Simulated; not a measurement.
Records of electronic-structure calculations.

### The 3-layer 2H-MoSSe (2H stacking) between two gates

The cell holds 9 atoms: 3 Se, 3 Mo and 3 S. Its edges and angles: a = 3.170 Å, b = 3.170 Å, c = 61.567 Å, α = 90.0°, β = 90.0°, γ = 120.0°. Regions: layer 1: 2H-MoSSe, 3 atoms (1 Se, 1 Mo and 1 S); layer 2: 2H-MoSSe, 3 atoms (1 Se, 1 Mo and 1 S); layer 3: 2H-MoSSe, 3 atoms (1 Se, 1 Mo and 1 S). Vacuum lies along c.

```xyz
9
Lattice="3.1698 0.0000 0.0000 -1.5849 2.7451 0.0000 0.0000 0.0000 61.5675" Properties=species:S:1:pos:R:3
Se    0.0000    1.8301   23.1500
Mo    0.0000    0.0000   24.8548
S     0.0000    1.8301   26.3867
Se    0.0000    0.0000   29.1686
Mo    0.0000    1.8301   30.8719
S     0.0000    0.0000   32.4019
Se    0.0000    1.8301   35.1804
Mo    0.0000    0.0000   36.8857
S     0.0000    1.8301   38.4175
```

| Item | Value |
| --- | --- |
| method | plane-wave DFT, PBEsol-D3(BJ), built-in PAW (and 2 further levels or steps) |
| program | unnamed code |
| settings of one run | cutoff 420 eV, 24×24×1 k-mesh, Fermi-Dirac occupations, smearing width 0.02585 eV, 3 layers, stack 3-layer 2H-MoSSe (2H stacking), gates two, opposite, displacement field 0, PAW set soft 2, distance from the layer to a gate 6 Å |
| cost | 8 runs, 20 min in all on 4 threads of AMD EPYC 9R14 (Zen 4), shared host (the runs of this entry) |
| notes | The program’s warnings: xc potential rough in thin density. Spin-orbit coupling is left out, which matters for the bands of elements this heavy. |
| gap with uncharged gates | 0.183 eV |
| electrostatic distance between the gates | 10.4 Å |
| geometric distance between the gates | 27.3 Å |
| gap at 4.34 V/nm | none |

The gap of 0.18 eV is closed at 4.3 V/nm. The layers screen the field: the voltage is that of a vacuum gap 16.9 Å narrower than the real distance.

[Logs are printed without paths, hosts, clocks, repeated set-up lines and the standing remarks that a program may print on its own settings, such as how far it seeks lower states.]

[Hosts, paths, dates, database ids (printed as entryN), source tags and the programs' standing remarks are cut or masked in the printed files.]

[Maps of the electrostatic potential energy from the program leave out the sawtooth potential of an applied field or a dipole correction, so their vacuum need not be flat; planar profiles and work functions include it.]
